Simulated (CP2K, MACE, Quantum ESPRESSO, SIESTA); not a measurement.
# Counterpoise by hand: graphene on Au(111) (40 atoms), CP2K double zeta, PBE+D3(BJ)

The cell holds 40 atoms (24 Au and 16 C). Recipe: 1 layer(s) of graphene at its own lattice constant on a slab of Au(111) strained in the plane by up to 3.2 % to a common cell of 42 Å^2; gaps of 3.25 Å as starting values, 15 Å of vacuum, lowest layers held; not relaxed, displaced by a Gaussian of 0.01 Å. Lattice constants are starting values near those of PBE.

Calculated with CP2K 2026.2: PBE+D3(BJ); DZVP-MOLOPT-SR, GTH-PBE potentials, 600 Ry; k-points 2×1×1. All runs use one cell and frozen positions; the face is 42.17 Å².

| run | free energy (eV) |
| --- | --- |
| whole cell | -24205.646 |
| lower part alone | -21723.726 |
| upper part alone | -2480.432 |
| lower part, with the upper part's basis functions | -21723.749 |
| upper part, with the lower part's basis functions | -2480.569 |

**Question.** Find the interaction energy per area with and without counterpoise, and the basis set superposition error of each part.

Worked:

Uncorrected: -24205.646 − (-21723.726) − (-2480.432) = -1.488 eV, or -35.3 meV/Å².

The added functions change the lower part by -21723.749 − (-21723.726) = -0.023 eV and the upper part by -2480.569 − (-2480.432) = -0.137 eV, both downwards, as a larger basis should.

Counterpoise: -24205.646 − (-21723.749) − (-2480.569) = -1.328 eV, or -31.5 meV/Å².

A plane-wave run of the same three cells (Quantum ESPRESSO, PBE+D3(BJ); plane waves, SSSP efficiency, 50/400 Ry; k-points 2×1×1), whose basis doesn't follow the atoms, gives -1.355 eV, or -32.1 meV/Å². The uncorrected value lies 3.2 meV/Å² from it and the corrected one 0.6, on the other side.

Limits: the two programs also differ in potentials, and the geometry isn't a DFT minimum.

Measured cost of this study's runs, whether or not they are used above, on shared hosts:

| program | run | level | formula | atoms | k-mesh | basis | hardware | runs | wall time |
| --- | --- | --- | --- | --- | --- | --- | --- | --- | --- |
| Quantum ESPRESSO's pw.x | SCF | PBE+D3(BJ) | Au3C2 | 40 | 2×1×1 | – | 4 MPI ranks of Arm Neoverse V2 | 5 | 16 to 18 min each |
| Quantum ESPRESSO's pw.x | SCF | PBE+D3(BJ) | Au | 24 | 2×1×1 | – | 4 MPI ranks of Arm Neoverse V2 | 1 | 7.1 min |
| Quantum ESPRESSO's pw.x | SCF | PBE+D3(BJ) | C | 16 | 2×1×1 | – | 4 MPI ranks of Arm Neoverse V2 | 1 | 80 s |

[Hosts, paths, dates, database ids (printed as entryN), source tags and the programs' standing remarks are cut or masked in the printed files.]

[This study's Quantum ESPRESSO runs used version 7.5.]
